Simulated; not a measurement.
# Gate voltage at the highest density: 1T-PtTe2 monolayer

A layer charged from two gates alike needs a voltage that grows with the carrier density; the slope is e over the total capacitance.

How it was computed: unnamed code, plane waves with PAW datasets (the program's set soft_2), PBE-D3(BJ); isolated slab, charged sheets 5 Å from the outer atoms behind model barriers, atoms held, Fermi-Dirac smearing of 0.02585 eV. The voltage is that of the gates (their mean) against the layer's Fermi level, from the uncharged case, which has a gap of 0.66 eV.

```tsv
run	added electrons (10¹³ per cm²)	gate voltage (V)
run 1	1.00	0.63
run 2	3.00	1.31
run 3	6.00	2.29
run 4	10.00	?
```

**Question.** What value belongs in the row marked “?”, and how far can the other rows tell?

A least-squares line through the 3 rows shown has slope 0.3316 and intercept 0.3047; no row lies more than 0.01 V off it. The capacitance is 1.602/0.3316 = 4.83 µF/cm², against 3.54 µF/cm² for plates 5 Å apart in vacuum on both sides; it is the larger, as where the added charge has its centre outside the outer atoms (not examined here). The intercept is mostly the shift of the Fermi level from inside the gap to the band edge. At 10.00 it gives 0.3316 × 10.00 + 0.3047 = 3.62 V, beyond the rows fitted. Rounding and scatter of the rows alone allow about ±0.028 V there.

The run itself gives 3.56 V: a miss of −0.06 V, or 1.7 % of the value. The capacitance rises a little towards the highest density.

**Limits.** The gates are model sheets, not atoms, and low densities sample few k-points. Spin-orbit coupling is left out, which changes the bands of elements this heavy.

Measured cost of this study's runs, whether or not they are used above (PBE-D3(BJ), Te2Pt, 3 atoms, cutoff 420 eV), all on 4 threads of Arm Neoverse V2, shared host:

| run | charge | k-mesh | wall time |
| --- | --- | --- | --- |
| cell relaxation | 0 | 12×12×1 | 21 s |
| SCF, bands and DOS | 0 | 42×42×1 | 79 s |
| SCF and bands | -0.013672 | 42×42×1 | 87 s |
| SCF and bands | -0.041018 | 42×42×1 | 81 s |
| SCF and bands | -0.082034 | 42×42×1 | 83 s |
| SCF and bands | -0.136724 | 42×42×1 | 84 s |
| SCF and bands | +0.013672 | 42×42×1 | 86 s |
| SCF and bands | +0.041018 | 42×42×1 | 91 s |
| SCF, bands and DOS | +0.082034 | 42×42×1 | 90 s |
| SCF, bands and DOS | +0.136724 | 42×42×1 | 87 s |

[Logs are printed without paths, hosts, clocks, repeated set-up lines and the standing remarks that a program may print on its own settings, such as how far it seeks lower states.]
